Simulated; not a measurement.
# Barriers and T(E) in SiC/TaC, part 2 of 2

Aim: where the metal's Fermi level sits in the semiconductor's gap in SiC/TaC, and what the stack passes. The semiconductor is SiC zinc blende(111), undoped, with its far face capped by hydrogen, and the metal is TaC rock salt(111), in direct contact. After relaxation the nearest pair at the metal is C–Si at 2.35 Å, at a slant. The common net has a side of 3.097 Å, which strains the semiconductor by +0.0 % and the metal by -2.2 %, against typed lattice constants near PBE's. The first steps treat the bulk crystals alone.

PBE DFT, plane waves, PAW files (the session's first sound run).

So far. Step 4 (Relaxing the interfaces): The largest force component on a free atom ends at 0.014 eV/Å. The work functions of the outer faces are 3.78 and 7.05 eV. Step 5 (The contact's transmission, atomic planes in the …): The semiconductor's channels close between -0.35 and +1.05 eV. In the worse lead the potential repeats within 33 meV, which the program flags as too much for a lead, so a field runs through the lead, as a polar stacking gives, or the lead is short.

## 6. The contact's transmission, atomic planes in the barrier 10, gap between the electrodes 14.27 Å

System of this step: SiC/TaC. The cell holds 50 atoms: 25 C, 15 Si, 9 Ta and 1 H. Its edges and angles: a = 3.097 Å, b = 3.097 Å, c = 90.268 Å, α = 90.0°, β = 90.0°, γ = 120.0°. Regions: left electrode, 20 atoms (10 C and 10 Si); barrier, 10 atoms (5 C and 5 Si); right electrode, 19 atoms (10 C and 9 Ta). Vacuum lies along c.

More semiconductor under the metal, by copies of a relaxed pair of planes.

The input, input.yaml:

```yaml
crystal:
  lattice:
    - [3.097, 0.0, 0.0]
    - [-1.5485, 2.6820806755, 0.0]
    - [0.0, 0.0, 90.2683957158]
  atoms:
    - { symbol: C, position: [0.66666667, 0.33333333, 0.1672789228] }
    - { symbol: Si, position: [0.0, 0.0, 0.174281477] }
    - { symbol: C, position: [0.0, 0.0, 0.195291744] }
    - { symbol: Si, position: [0.33333333, 0.66666667, 0.2022942983] }
    - { symbol: C, position: [0.33333333, 0.66666667, 0.2233045653] }
    - { symbol: Si, position: [0.66666667, 0.33333333, 0.2303071195] }
    - { symbol: C, position: [0.66666667, 0.33333333, 0.2513173865] }
    - { symbol: Si, position: [0.0, 0.0, 0.2583199407] }
[... 38 atom lines left out ...]
    - { symbol: C, position: [0.33333333, 0.66666667, 0.8158296583] }
    - { symbol: Ta, position: [0.66666667, 0.33333333, 0.8303683086] }
    - { symbol: C, position: [0.0, 0.0, 0.844906959] }
    - { symbol: H, position: [0.66666667, 0.33333333, 0.155093041] }
kpoints:
  mp_grid: { grid: [12, 12, 1] }
scf:
  occupations: { method: fermi_dirac, width: 0.1 }
  max_iter: 150
hamiltonian:
  xc: pbe
efield:
  axis: 3
  dipole_correction: true
output:
  transmission:
    kmesh: [18, 18]
    e_range: [-2.5, 2.5]
    de: 0.05
    leads: [[8, 10], [39, 41]]
  dos: { projected: true, e_range: [-6, 5], de: 0.05 }
  write_potential: true
  write_density: true
  volumetric_format: npy
```

Launch:

```console
> dft run input.yaml --threads 4 --pin off --max-ram 12288MiB --backend cpu --events-out ev --progress --plain --runs-dir out
```

It took 6.2 min on 4 threads of Arm Neoverse V2, shared host; peak memory 4.7 GiB.

This step gave:

| Quantity | Value |
| --- | --- |
| free energy | -105227.7609 eV |
| Fermi energy | 7.805 eV |
| potential step in the lower lead | 31.8 meV |
| work function, lower face | 3.756 eV |
| dipole moment | -0.1338 e·Å |
| dipole field | -0.03228 V/Å |

One spin. The transmission, zone mean by energy, zero at the Fermi level:

```
energy (eV)  transmission, zone mean
      -2.50                    0.250
      -2.35                    0.221
      -2.30                    0.222
      -2.25                    0.208
      -2.10                    0.131
      -1.95                    0.183
      -1.80                    0.241
      -1.70                    0.248
      -1.55                    0.286
      -1.45                    0.317
      -1.40                    0.316
      -1.30                    0.285
      -1.15                    0.225
      -1.00                    0.191
      -0.90                    0.171
      -0.75                    0.131
      -0.60                    0.116
      -0.45                   0.0663
      -0.35                  0.00115
      -0.20                        0
      -0.05                        0
       0.00                        0
       0.05                        0
       0.20                        0
       0.35                        0
       0.45                        0
       0.60                        0
       0.75                        0
       0.90                        0
       1.00                        0
       1.15                   6.2e-5
       1.30                   4.7e-4
       1.40                   8.3e-4
       1.55                  0.00177
       1.70                  0.00329
       1.80                  0.00494
       1.95                  0.00839
       2.10                   0.0181
       2.25                   0.0140
       2.35                   0.0239
       2.50                   0.0423
```

One spin. The open channels, zone mean by energy, zero at the Fermi level:

```
energy (eV)  lower lead  upper lead
     -2.400        1.63       0.389
     -2.200        1.67       0.333
     -2.000        1.52       0.333
     -1.800        1.41       0.380
     -1.600        1.35       0.552
     -1.400        1.10       0.645
     -1.200       0.769       0.830
     -1.000       0.583       0.880
     -0.800       0.435       0.917
     -0.600       0.287        1.06
     -0.400      0.0648        1.06
     -0.200           0        1.11
      0.000           0        1.20
      0.200           0        1.28
      0.400           0        1.37
      0.600           0        1.43
      0.800           0        1.43
      1.000           0        1.65
      1.200      0.0278        1.77
      1.400      0.0648        1.84
      1.600       0.120        1.54
      1.800       0.176        1.86
      2.000       0.213        2.06
      2.200       0.306        2.14
      2.400       0.343        2.27
```

Projected DOS an atom over height of the atomic layer and energy from the Fermi level. Layers: H C Si C Si C Si C Si C Si C Si C Si C Si C Si C Si C Si C Si C Si C Si C Si C Ta C Ta C Ta C Ta C Ta C Ta C Ta C Ta C Ta C; projections on atoms miss part of the total, and the computed bands can run out at the top of the range; a column is the mean of 4 neighbouring layers, the last of those left over.

Ten even steps from '_' (0.00 states/eV) to '@' (1.60 states/eV), each cell a mean:
```
........::::....--::::::**
..::............++========
______________..==++++++--
__..__________..==++====--
______________..======++==
________________======----
________________::::--::::
________________::::::::::
________________::::::::::
________________......::--
______________..........++
____..........--........==
..::::::::::::==::......++
::----------::::..______::
::------------::..__....::
--------------::........++
::------------::..........
::----::::::::::::::::::::
::::::::::::::::++====++--
::::::::::::..::@@@@@@@@::
::::::::::::::::==++**++..
................::::::::__
```
Columns: height of the atomic layer (Å) from 15.6 to 75.6 (not evenly spaced); rows upwards: energy from the Fermi level (eV) from -6 to 5.

The semiconductor's channels close between -0.35 and +1.05 eV. In the worse lead the potential repeats within 32 meV, which the program flags as too much for a lead, so a field runs through the lead, as a polar stacking gives, or the lead is short.

## 7. The contact's transmission, atomic planes in the barrier 14, gap between the electrodes 19.33 Å

System of this step: SiC/TaC. The cell holds 54 atoms: 27 C, 17 Si, 9 Ta and 1 H. Its edges and angles: a = 3.097 Å, b = 3.097 Å, c = 95.329 Å, α = 90.0°, β = 90.0°, γ = 120.0°. Regions: left electrode, 20 atoms (10 C and 10 Si); barrier, 14 atoms (7 C and 7 Si); right electrode, 19 atoms (10 C and 9 Ta). Vacuum lies along c.

The input, input.yaml:

```yaml
crystal:
  lattice:
    - [3.097, 0.0, 0.0]
    - [-1.5485, 2.6820806755, 0.0]
    - [0.0, 0.0, 95.3294151263]
  atoms:
    - { symbol: C, position: [0.66666667, 0.33333333, 0.1583981186] }
    - { symbol: Si, position: [0.0, 0.0, 0.1650289086] }
    - { symbol: C, position: [0.0, 0.0, 0.1849237448] }
    - { symbol: Si, position: [0.33333333, 0.66666667, 0.1915545348] }
    - { symbol: C, position: [0.33333333, 0.66666667, 0.211449371] }
    - { symbol: Si, position: [0.66666667, 0.33333333, 0.218080161] }
    - { symbol: C, position: [0.66666667, 0.33333333, 0.2379749971] }
    - { symbol: Si, position: [0.0, 0.0, 0.2446057872] }
[... 42 atom lines left out ...]
    - { symbol: C, position: [0.0, 0.0, 0.8256072245] }
    - { symbol: Ta, position: [0.33333333, 0.66666667, 0.8393740209] }
    - { symbol: C, position: [0.66666667, 0.33333333, 0.8531408172] }
    - { symbol: H, position: [0.66666667, 0.33333333, 0.1468591828] }
kpoints:
  mp_grid: { grid: [12, 12, 1] }
scf:
  occupations: { method: fermi_dirac, width: 0.1 }
  max_iter: 150
hamiltonian:
  xc: pbe
efield:
  axis: 3
  dipole_correction: true
output:
  transmission:
    kmesh: [18, 18]
    e_range: [-2.5, 2.5]
    de: 0.05
    leads: [[8, 10], [43, 45]]
  dos: { projected: true, e_range: [-6, 5], de: 0.05 }
  write_potential: true
  write_density: true
  volumetric_format: npy
```

The job ended after 8.4 min (4 threads; peak memory 5.2 GiB).

The semiconductor's channels close between -0.35 and +1.05 eV. In the worse lead the potential repeats within 33 meV, which the program flags as too much for a lead, so a field runs through the lead, as a polar stacking gives, or the lead is short.

## 8. Comparing the runs

Times are for 4 threads of Arm Neoverse V2, shared host. Results by setting:

```
no.  gap between the electrodes (Å)  potential step in the lower lead (meV)     time  memory (GiB)
  1                            9.21                                      33  5.3 min           4.2
  2                           14.27                                    31.8  6.2 min           4.7
  3                           19.33                                    32.9  8.4 min           5.2
```

The runs together. Transmission, zone mean against energy, zero at the Fermi level:

```
energy (eV)     9.21    14.27    19.33
      -2.50    0.250    0.250    0.250
      -2.35    0.221    0.221    0.221
      -2.30    0.223    0.222    0.221
      -2.25    0.209    0.208    0.207
      -2.10    0.132    0.131    0.131
      -1.95    0.177    0.183    0.188
      -1.80    0.243    0.241    0.239
      -1.70    0.247    0.248    0.245
      -1.55    0.287    0.286    0.282
      -1.45    0.321    0.317    0.319
      -1.40    0.278    0.316    0.318
      -1.30    0.283    0.285    0.282
      -1.15    0.220    0.225    0.237
      -1.00    0.169    0.191    0.242
      -0.90    0.169    0.171    0.175
      -0.75    0.134    0.131    0.138
      -0.60    0.120    0.116    0.127
      -0.45   0.0690   0.0663   0.0797
      -0.35   8.5e-4  0.00115  0.00253
      -0.20        0        0        0
      -0.05        0        0        0
       0.00        0        0        0
       0.05        0        0        0
       0.20        0        0        0
       0.35        0        0        0
       0.45        0        0        0
       0.60        0        0        0
       0.75        0        0        0
       0.90        0        0        0
       1.00        0        0        0
       1.15   8.1e-5   6.2e-5   5.8e-5
       1.30   6.0e-4   4.7e-4   4.5e-4
       1.40   9.5e-4   8.3e-4   9.2e-4
       1.55  0.00190  0.00177  0.00198
       1.70  0.00337  0.00329  0.00361
       1.80  0.00500  0.00494  0.00539
       1.95  0.00811  0.00839  0.00898
       2.10   0.0170   0.0181   0.0201
       2.25   0.0146   0.0140   0.0154
       2.35   0.0239   0.0239   0.0266
       2.50   0.0413   0.0423   0.0452
```

## 9. A check of the settings

This step: PBE DFT, plane waves, PAW files; ballistic transmission by layer matching between semi-infinite leads; changed: output.transmission.kmesh = [9, 9].

System of this step: SiC/TaC. The cell holds 46 atoms: 23 C, 13 Si, 9 Ta and 1 H. Its edges and angles: a = 3.097 Å, b = 3.097 Å, c = 85.207 Å, α = 90.0°, β = 90.0°, γ = 120.0°. Regions: left electrode, 20 atoms (10 C and 10 Si); barrier, 6 atoms (3 C and 3 Si); right electrode, 19 atoms (10 C and 9 Ta). Vacuum lies along c.

It is meant to test whether the mesh across the current is converged. Where the input is shown as a difference, that is against the step before, not the twin.

The input, input.yaml:

```yaml
crystal:
  lattice:
    - [3.097, 0.0, 0.0]
    - [-1.5485, 2.6820806755, 0.0]
    - [0.0, 0.0, 85.2073763053]
  atoms:
    - { symbol: C, position: [0.66666667, 0.33333333, 0.1772147043] }
    - { symbol: Si, position: [0.0, 0.0, 0.1846331857] }
    - { symbol: C, position: [0.0, 0.0, 0.2068913889] }
    - { symbol: Si, position: [0.33333333, 0.66666667, 0.2143098703] }
    - { symbol: C, position: [0.33333333, 0.66666667, 0.2365680735] }
    - { symbol: Si, position: [0.66666667, 0.33333333, 0.2439865549] }
    - { symbol: C, position: [0.66666667, 0.33333333, 0.2662447581] }
    - { symbol: Si, position: [0.0, 0.0, 0.2736632395] }
[... 34 atom lines left out ...]
    - { symbol: C, position: [0.66666667, 0.33333333, 0.8048905857] }
    - { symbol: Ta, position: [0.0, 0.0, 0.8202927809] }
    - { symbol: C, position: [0.33333333, 0.66666667, 0.8356949761] }
    - { symbol: H, position: [0.66666667, 0.33333333, 0.1643050239] }
kpoints:
  mp_grid: { grid: [12, 12, 1] }
scf:
  occupations: { method: fermi_dirac, width: 0.1 }
  max_iter: 150
hamiltonian:
  xc: pbe
efield:
  axis: 3
  dipole_correction: true
output:
  transmission:
    kmesh: [9, 9]
    e_range: [-2.5, 2.5]
    de: 0.05
    leads: [[8, 10], [35, 37]]
  dos: { projected: true, e_range: [-6, 5], de: 0.05 }
  write_potential: true
  write_density: true
  volumetric_format: npy
```

Run time: 4.6 min. Hardware: 4 threads; peak memory 4.2 GiB.

This number moved little. The mean transmission between -2.50 and +2.50 eV is 0.0865 against 0.0864 in the twin: no change within 1 %.

The two runs compared:

```
                  quantity  this run  sound run  difference
channels of the upper lead    1.1481     1.2037     -0.0556
```

## 10. Summary of results

```json
{
  "valence edge of the semiconductor lead against the Fermi level, 6 planes": "-0.35 eV",
  "conduction edge of the semiconductor lead against the Fermi level, 6 planes": "+1.05 eV",
  "valence edge of the semiconductor lead against the Fermi level, 10 planes": "-0.35 eV",
  "conduction edge of the semiconductor lead against the Fermi level, 10 planes": "+1.05 eV",
  "valence edge of the semiconductor lead against the Fermi level, 14 planes": "-0.35 eV",
  "conduction edge of the semiconductor lead against the Fermi level, 14 planes": "+1.05 eV"
}
```

What this shows: The metal's Fermi level lies in the gap of the semiconductor, 1.05 eV under the first conduction channel and 0.35 eV over the last valence one, as read in the lead, away from the contact; bands can bend on the way there. The edges are read from the typed mesh and energy grid, to 0.05 eV at best; the semiconductor's potential still steps by 33 meV a period, so they depend on where the lead is cut. Adding 8 atomic planes to the layer under the metal moves the conduction edge by +0.00 eV, about one grid step or less. The semiconductor is undoped and only a few nanometres thick, with its far face capped by hydrogen. A semilocal functional narrows gaps, and the two barriers add up to the gap, so their sum is too small. No spin-orbit coupling, phonons, disorder or image charges enter; the interfaces are ordered, one cell wide and lattice-matched by strain. Semilocal gaps are too small, which can bring a band edge of the barrier nearer to the Fermi level than it is.

[Logs are printed without paths, hosts, clocks, repeated set-up lines and the standing remarks that a program may print on its own settings, such as how far it seeks lower states.]

[Hosts, paths, dates, database ids (printed as entryN), source tags and the programs' standing remarks are cut or masked in the printed files.]
